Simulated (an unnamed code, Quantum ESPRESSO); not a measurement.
# Fe(100), 7 layers: vacuum level and surface dipole, part 3 of 7

Wanted: work functions and the surface dipole of Fe(100), 7 layers at several levels, with their cost.

Quantum ESPRESSO 7.5; plane-wave DFT, PBE, GBRV ultrasoft pseudopotentials; geometry and cross-check by the unnamed code with PAW datasets.

So far. Step 4 (Potential by pp.x): The vacuum is flat to 0.4 meV/Å, so its level is well defined. Inside the slab the curve depends on the local part of the pseudopotentials; only the vacuum level has a meaning of its own. Step 5 (Macroscopic average): Where the running mean is not flat inside, average.x's window, rounded to the grid, doesn't match the spacings there.

## 6. Density by pp.x

The density shows how far the electrons spill into the vacuum.

File rho.in:

```
&inputpp
  prefix = 'scf'
  outdir = './out'
  filplot = 'rho.dat'
  plot_num = 0
/
```

Command:

```sh
> OMP_NUM_THREADS=1 mpirun -n 4 pp.x -in rho.in > rho.out
```

Output:

```text
[banner, memory and clock lines left out]
Program POST-PROC v.7.5 starts

          URL

     ./out/scf.save/

     IMPORTANT: XC functional enforced from input :
     Exchange-correlation= PBE
                           (   1   4   3   4   0   0   0)
     Any further DFT definition will be discarded
     Please, verify this is what you really want

     Check: negative core charge=   -0.000037

     negative rho (up, down):  4.233E-04 9.372E-04

     Calling punch_plot, plot_num =   0
     Writing data to file  rho.dat
     Message from routine chdens:
     namelist plot not found or invalid, exiting
```

This step gave:

* electrons by integration: 112.0 e

The valence density, planar mean oscillates, so the rows of the table below give means over windows of 1.37 Å about each position, cut where the curve ends. Its maxima inside the range that stand out by 2 % of the span (Å: e/Å³): 8.1: 2.32, 9.5: 2.32, 10.8: 2.31, 12.3: 2.32, 13.8: 2.31, 15.2: 2.32, 16.5: 2.32. Its minima: 8.8: 0.574, 10.1: 0.491, 11.6: 0.490, 13.0: 0.490, 14.5: 0.491, 15.8: 0.574.

Mean over planes. Table of valence density, planar mean by z; means over each step:

z (Å), valence density, planar mean (e/Å³) and a bar:
```
     3.43       0.00 
     4.79       0.00 
     6.17       0.01 
     7.54       0.91 ###################
     8.91       1.45 ##############################
    10.28       1.32 ###########################
    11.65       1.31 ###########################
    13.02       1.31 ###########################
    14.39       1.32 ###########################
    15.76       1.45 ##############################
    17.12       0.83 #################
    18.50       0.01 
    19.86       0.00 
    21.23       0.00
```

Valence density in the ca plane at fractional y = 0.000, with atoms of Fe within 0.2 Å of it. It is the smooth field of the valence electrons, not physical close to the nuclei.

Ten steps, logarithmic in the rise over the least value, from '0' (0 e/Å³) to '9' (22 e/Å³), each cell a mean:
```
00001489842125997311259973112699620000000000
00000246521113564211135642112355310000000000
00000112211111222111112221111222100000000000
00000011111111111111111111111111100000000000
00000011111111111111111111111111100000000000
00000134321112343211123432111243210000000000
00001378732124786311247862112588510000000000
00001499952125998421259983213799721000000000
```
Columns run along c (16.0 Å, from fractional 0.22 to 0.87 of the cell), rows up along a (2.9 Å). Atoms in or near the plane, at fractional coordinates: Fe at (0.33, 0.00), Fe at (0.44, 0.00), Fe at (0.56, 0.00), Fe at (0.67, 0.00).

The density integrates to 112.000 electrons, as the 112 of the input ask.

## 7. Projected density of states

Projections on atomic orbitals tell which layers and orbitals hold the states near the zero of energy.

File pdos.in:

```
&projwfc
  prefix = 'scf'
  outdir = './out'
  filpdos = 'pdos'
  Emin = -3.035
  Emax = 8.965
  DeltaE = 0.1
  ngauss = 0
  degauss = 0.01
/
```

Command:

```sh
> OMP_NUM_THREADS=1 mpirun -n 4 projwfc.x -in pdos.in > pdos.out
```

Output:

```text
[banner, memory and clock lines left out]
Program PROJWFC v.7.5 starts

          URL

     ./out/scf.save/

     IMPORTANT: XC functional enforced from input :
     Exchange-correlation= PBE
                           (   1   4   3   4   0   0   0)
     Any further DFT definition will be discarded
     Please, verify this is what you really want

     Check: negative core charge=   -0.000037

     negative rho (up, down):  4.233E-04 9.372E-04

     Gaussian broadening (read from input): ngauss,degauss=   0    0.010000

     Calling projwave ....
     one sub-group per band group will be used

     linear algebra parallelized on   4 procs

  Problem Sizes
  natomwfc =           91
  nx       =           46
  nbnd     =           67
  nkstot   =           30
  npwx     =         1511
  nkb      =          126

     Atomic states used for projection
     (read from pseudopotential files):

     state #   1: atom   1 (Fe ), wfc  1 (l=0 m= 1)
     state #   2: atom   1 (Fe ), wfc  2 (l=1 m= 1)
     state #   3: atom   1 (Fe ), wfc  2 (l=1 m= 2)
     state #   4: atom   1 (Fe ), wfc  2 (l=1 m= 3)
     state #   5: atom   1 (Fe ), wfc  3 (l=2 m= 1)
     state #   6: atom   1 (Fe ), wfc  3 (l=2 m= 2)
     state #   7: atom   1 (Fe ), wfc  3 (l=2 m= 3)
     state #   8: atom   1 (Fe ), wfc  3 (l=2 m= 4)
     state #   9: atom   1 (Fe ), wfc  3 (l=2 m= 5)
     state #  10: atom   1 (Fe ), wfc  4 (l=0 m= 1)
     state #  11: atom   1 (Fe ), wfc  5 (l=1 m= 1)
     state #  12: atom   1 (Fe ), wfc  5 (l=1 m= 2)
     state #  13: atom   1 (Fe ), wfc  5 (l=1 m= 3)
     state #  14: atom   2 (Fe ), wfc  1 (l=0 m= 1)
     state #  15: atom   2 (Fe ), wfc  2 (l=1 m= 1)
     state #  16: atom   2 (Fe ), wfc  2 (l=1 m= 2)
     state #  17: atom   2 (Fe ), wfc  2 (l=1 m= 3)
     state #  18: atom   2 (Fe ), wfc  3 (l=2 m= 1)
     state #  19: atom   2 (Fe ), wfc  3 (l=2 m= 2)
     state #  20: atom   2 (Fe ), wfc  3 (l=2 m= 3)
     state #  21: atom   2 (Fe ), wfc  3 (l=2 m= 4)
     state #  22: atom   2 (Fe ), wfc  3 (l=2 m= 5)
     state #  23: atom   2 (Fe ), wfc  4 (l=0 m= 1)
     state #  24: atom   2 (Fe ), wfc  5 (l=1 m= 1)
     state #  25: atom   2 (Fe ), wfc  5 (l=1 m= 2)
     state #  26: atom   2 (Fe ), wfc  5 (l=1 m= 3)
     state #  27: atom   3 (Fe ), wfc  1 (l=0 m= 1)
     state #  28: atom   3 (Fe ), wfc  2 (l=1 m= 1)
     state #  29: atom   3 (Fe ), wfc  2 (l=1 m= 2)
     state #  30: atom   3 (Fe ), wfc  2 (l=1 m= 3)
     state #  31: atom   3 (Fe ), wfc  3 (l=2 m= 1)
     state #  32: atom   3 (Fe ), wfc  3 (l=2 m= 2)
     state #  33: atom   3 (Fe ), wfc  3 (l=2 m= 3)
     state #  34: atom   3 (Fe ), wfc  3 (l=2 m= 4)
     state #  35: atom   3 (Fe ), wfc  3 (l=2 m= 5)
     state #  36: atom   3 (Fe ), wfc  4 (l=0 m= 1)
     state #  37: atom   3 (Fe ), wfc  5 (l=1 m= 1)
     state #  38: atom   3 (Fe ), wfc  5 (l=1 m= 2)
     state #  39: atom   3 (Fe ), wfc  5 (l=1 m= 3)
     state #  40: atom   4 (Fe ), wfc  1 (l=0 m= 1)
     state #  41: atom   4 (Fe ), wfc  2 (l=1 m= 1)
     state #  42: atom   4 (Fe ), wfc  2 (l=1 m= 2)
     state #  43: atom   4 (Fe ), wfc  2 (l=1 m= 3)
     state #  44: atom   4 (Fe ), wfc  3 (l=2 m= 1)
     state #  45: atom   4 (Fe ), wfc  3 (l=2 m= 2)
     state #  46: atom   4 (Fe ), wfc  3 (l=2 m= 3)
     state #  47: atom   4 (Fe ), wfc  3 (l=2 m= 4)
     state #  48: atom   4 (Fe ), wfc  3 (l=2 m= 5)
     state #  49: atom   4 (Fe ), wfc  4 (l=0 m= 1)
     state #  50: atom   4 (Fe ), wfc  5 (l=1 m= 1)
     state #  51: atom   4 (Fe ), wfc  5 (l=1 m= 2)
     state #  52: atom   4 (Fe ), wfc  5 (l=1 m= 3)
     state #  53: atom   5 (Fe ), wfc  1 (l=0 m= 1)
     state #  54: atom   5 (Fe ), wfc  2 (l=1 m= 1)
     state #  55: atom   5 (Fe ), wfc  2 (l=1 m= 2)
     state #  56: atom   5 (Fe ), wfc  2 (l=1 m= 3)
     state #  57: atom   5 (Fe ), wfc  3 (l=2 m= 1)
     state #  58: atom   5 (Fe ), wfc  3 (l=2 m= 2)
     state #  59: atom   5 (Fe ), wfc  3 (l=2 m= 3)
     state #  60: atom   5 (Fe ), wfc  3 (l=2 m= 4)
     state #  61: atom   5 (Fe ), wfc  3 (l=2 m= 5)
     state #  62: atom   5 (Fe ), wfc  4 (l=0 m= 1)
     state #  63: atom   5 (Fe ), wfc  5 (l=1 m= 1)
     state #  64: atom   5 (Fe ), wfc  5 (l=1 m= 2)
     state #  65: atom   5 (Fe ), wfc  5 (l=1 m= 3)
     state #  66: atom   6 (Fe ), wfc  1 (l=0 m= 1)
     state #  67: atom   6 (Fe ), wfc  2 (l=1 m= 1)
     state #  68: atom   6 (Fe ), wfc  2 (l=1 m= 2)
     state #  69: atom   6 (Fe ), wfc  2 (l=1 m= 3)
     state #  70: atom   6 (Fe ), wfc  3 (l=2 m= 1)
     state #  71: atom   6 (Fe ), wfc  3 (l=2 m= 2)
     state #  72: atom   6 (Fe ), wfc  3 (l=2 m= 3)
     state #  73: atom   6 (Fe ), wfc  3 (l=2 m= 4)
     state #  74: atom   6 (Fe ), wfc  3 (l=2 m= 5)
     state #  75: atom   6 (Fe ), wfc  4 (l=0 m= 1)
     state #  76: atom   6 (Fe ), wfc  5 (l=1 m= 1)
     state #  77: atom   6 (Fe ), wfc  5 (l=1 m= 2)
     state #  78: atom   6 (Fe ), wfc  5 (l=1 m= 3)
     state #  79: atom   7 (Fe ), wfc  1 (l=0 m= 1)
     state #  80: atom   7 (Fe ), wfc  2 (l=1 m= 1)
     state #  81: atom   7 (Fe ), wfc  2 (l=1 m= 2)
     state #  82: atom   7 (Fe ), wfc  2 (l=1 m= 3)
     state #  83: atom   7 (Fe ), wfc  3 (l=2 m= 1)
     state #  84: atom   7 (Fe ), wfc  3 (l=2 m= 2)
     state #  85: atom   7 (Fe ), wfc  3 (l=2 m= 3)
     state #  86: atom   7 (Fe ), wfc  3 (l=2 m= 4)
     state #  87: atom   7 (Fe ), wfc  3 (l=2 m= 5)
     state #  88: atom   7 (Fe ), wfc  4 (l=0 m= 1)
     state #  89: atom   7 (Fe ), wfc  5 (l=1 m= 1)
     state #  90: atom   7 (Fe ), wfc  5 (l=1 m= 2)
     state #  91: atom   7 (Fe ), wfc  5 (l=1 m= 3)

[... projections of each state ...]
Lowdin Charges:

     Atom #   1: total charge =  15.7747, s =  2.4944, p =  6.9454, d =  6.3348,
                 spin up      =   9.4501, s =  1.2514,
                 spin up      =   9.4501, p =  3.4799, pz=  1.1356, px=  1.1721, py=  1.1721,
                 spin up      =   9.4501, d =  4.7189, dz2=  0.9580, dxz=  0.9500, dyz=  0.9500, dx2-y2=  0.9346, dxy=  0.9263,
                 spin down    =   6.3246, s =  1.2431,
                 spin down    =   6.3246, p =  3.4655, pz=  1.0997, px=  1.1829, py=  1.1829,
                 spin down    =   6.3246, d =  1.6160, dz2=  0.2820, dxz=  0.3082, dyz=  0.3082, dx2-y2=  0.2846, dxy=  0.4330,
                 polarization =   3.1255, s =  0.0083, p =  0.0144, d =  3.1029,
     Atom #   2: total charge =  16.0654, s =  2.4145, p =  7.2492, d =  6.4016,
                 spin up      =   9.1958, s =  1.1931,
                 spin up      =   9.1958, p =  3.5540, pz=  1.1914, px=  1.1813, py=  1.1813,
                 spin up      =   9.1958, d =  4.4488, dz2=  0.9091, dxz=  0.8738, dyz=  0.8738, dx2-y2=  0.9054, dxy=  0.8866,
                 spin down    =   6.8696, s =  1.2215,
                 spin down    =   6.8696, p =  3.6952, pz=  1.2392, px=  1.2280, py=  1.2280,
                 spin down    =   6.8696, d =  1.9529, dz2=  0.2782, dxz=  0.4800, dyz=  0.4800, dx2-y2=  0.2557, dxy=  0.4589,
                 polarization =   2.3263, s = -0.0284, p = -0.1412, d =  2.4959,
     Atom #   3: total charge =  15.9386, s =  2.4029, p =  7.1871, d =  6.3485,
                 spin up      =   9.1997, s =  1.1916,
                 spin up      =   9.1997, p =  3.5185, pz=  1.1734, px=  1.1725, py=  1.1725,
                 spin up      =   9.1997, d =  4.4896, dz2=  0.9334, dxz=  0.8821, dyz=  0.8821, dx2-y2=  0.9193, dxy=  0.8727,
                 spin down    =   6.7389, s =  1.2114,
                 spin down    =   6.7389, p =  3.6686, pz=  1.2263, px=  1.2211, py=  1.2211,
                 spin down    =   6.7389, d =  1.8590, dz2=  0.2668, dxz=  0.4379, dyz=  0.4379, dx2-y2=  0.2870, dxy=  0.4295,
                 polarization =   2.4608, s = -0.0198, p = -0.1500, d =  2.6306,
     Atom #   4: total charge =  15.9402, s =  2.3980, p =  7.1812, d =  6.3610,
                 spin up      =   9.1430, s =  1.1866,
                 spin up      =   9.1430, p =  3.5123, pz=  1.1747, px=  1.1688, py=  1.1688,
                 spin up      =   9.1430, d =  4.4441, dz2=  0.9107, dxz=  0.8761, dyz=  0.8761, dx2-y2=  0.9139, dxy=  0.8673,
                 spin down    =   6.7972, s =  1.2114,
                 spin down    =   6.7972, p =  3.6689, pz=  1.2211, px=  1.2239, py=  1.2239,
                 spin down    =   6.7972, d =  1.9169, dz2=  0.2836, dxz=  0.4489, dyz=  0.4489, dx2-y2=  0.2693, dxy=  0.4661,
                 polarization =   2.3458, s = -0.0248, p = -0.1567, d =  2.5273,
     Atom #   5: total charge =  15.9386, s =  2.4029, p =  7.1871, d =  6.3485,
                 spin up      =   9.1997, s =  1.1916,
                 spin up      =   9.1997, p =  3.5185, pz=  1.1734, px=  1.1725, py=  1.1725,
                 spin up      =   9.1997, d =  4.4896, dz2=  0.9334, dxz=  0.8821, dyz=  0.8821, dx2-y2=  0.9193, dxy=  0.8727,
                 spin down    =   6.7389, s =  1.2114,
                 spin down    =   6.7389, p =  3.6686, pz=  1.2263, px=  1.2211, py=  1.2211,
                 spin down    =   6.7389, d =  1.8590, dz2=  0.2668, dxz=  0.4379, dyz=  0.4379, dx2-y2=  0.2870, dxy=  0.4295,
                 polarization =   2.4608, s = -0.0198, p = -0.1500, d =  2.6306,
     Atom #   6: total charge =  16.0654, s =  2.4145, p =  7.2492, d =  6.4016,
                 spin up      =   9.1958, s =  1.1931,
                 spin up      =   9.1958, p =  3.5540, pz=  1.1914, px=  1.1813, py=  1.1813,
                 spin up      =   9.1958, d =  4.4488, dz2=  0.9091, dxz=  0.8738, dyz=  0.8738, dx2-y2=  0.9054, dxy=  0.8866,
                 spin down    =   6.8696, s =  1.2215,
                 spin down    =   6.8696, p =  3.6952, pz=  1.2392, px=  1.2280, py=  1.2280,
                 spin down    =   6.8696, d =  1.9529, dz2=  0.2782, dxz=  0.4800, dyz=  0.4800, dx2-y2=  0.2557, dxy=  0.4589,
                 polarization =   2.3263, s = -0.0284, p = -0.1412, d =  2.4959,
     Atom #   7: total charge =  15.7747, s =  2.4944, p =  6.9454, d =  6.3348,
                 spin up      =   9.4501, s =  1.2514,
                 spin up      =   9.4501, p =  3.4799, pz=  1.1356, px=  1.1721, py=  1.1721,
                 spin up      =   9.4501, d =  4.7189, dz2=  0.9580, dxz=  0.9500, dyz=  0.9500, dx2-y2=  0.9346, dxy=  0.9263,
                 spin down    =   6.3246, s =  1.2431,
                 spin down    =   6.3246, p =  3.4655, pz=  1.0997, px=  1.1829, py=  1.1829,
                 spin down    =   6.3246, d =  1.6160, dz2=  0.2820, dxz=  0.3082, dyz=  0.3082, dx2-y2=  0.2846, dxy=  0.4330,
                 polarization =   3.1255, s =  0.0083, p =  0.0144, d =  3.1029,
     Spilling Parameter:   0.0045
```

Numbers from this step:

* spilling of the projection: 0.0045

Projected DOS an atom, spin up over height of the atomic layer and energy from the Fermi level. Columns are the atomic layers from the bottom up.

Ten even steps from '0' (0.01 states/eV) to '9' (2.19 states/eV), each cell a mean:
```
0000000
0000000
0000000
0122210
1444441
3889883
5967695
6331336
6233326
9355539
7455547
6543456
4333334
3433343
1111111
0000000
0000000
0000000
0000000
0000000
0000000
0000000
```
Columns: height of the atomic layer (Å) from 8.09 to 16.5; rows upwards: energy from the Fermi level (eV) from -8.00 to 1.40.

Projected DOS an atom, spin dn over height of the atomic layer and energy from the Fermi level. Columns are the atomic layers from the bottom up.

Ten even steps from '_' (0.01 states/eV) to '@' (1.68 states/eV), each cell a mean:
```
@@**==++==**@@
**..--::--..**
@@..::..::..@@
**::::--::::**
====++++++====
++**######**++
++##******##++
::--::--::--::
::--::::::--::
::==------==::
..............
__..........__
__....__....__
______________
______________
______________
______________
______________
______________
______________
______________
______________
```
Columns: height of the atomic layer (Å) from 8.09 to 16.5; rows upwards: energy from the Fermi level (eV) from -8.00 to 1.40.

The atomic orbitals miss 0.4 % of the occupied states; for empty states the projections can miss much more.

(Continued in part 4 of 7.)

[Logs are printed without paths, hosts, clocks, repeated set-up lines and the standing remarks that a program may print on its own settings, such as how far it seeks lower states.]

[Hosts, paths, dates, database ids (printed as entryN), source tags and the programs' standing remarks are cut or masked in the printed files.]

[Maps of the electrostatic potential energy from the unnamed code leave out the sawtooth potential of an applied field or a dipole correction, so their vacuum need not be flat; planar profiles and work functions include it.]
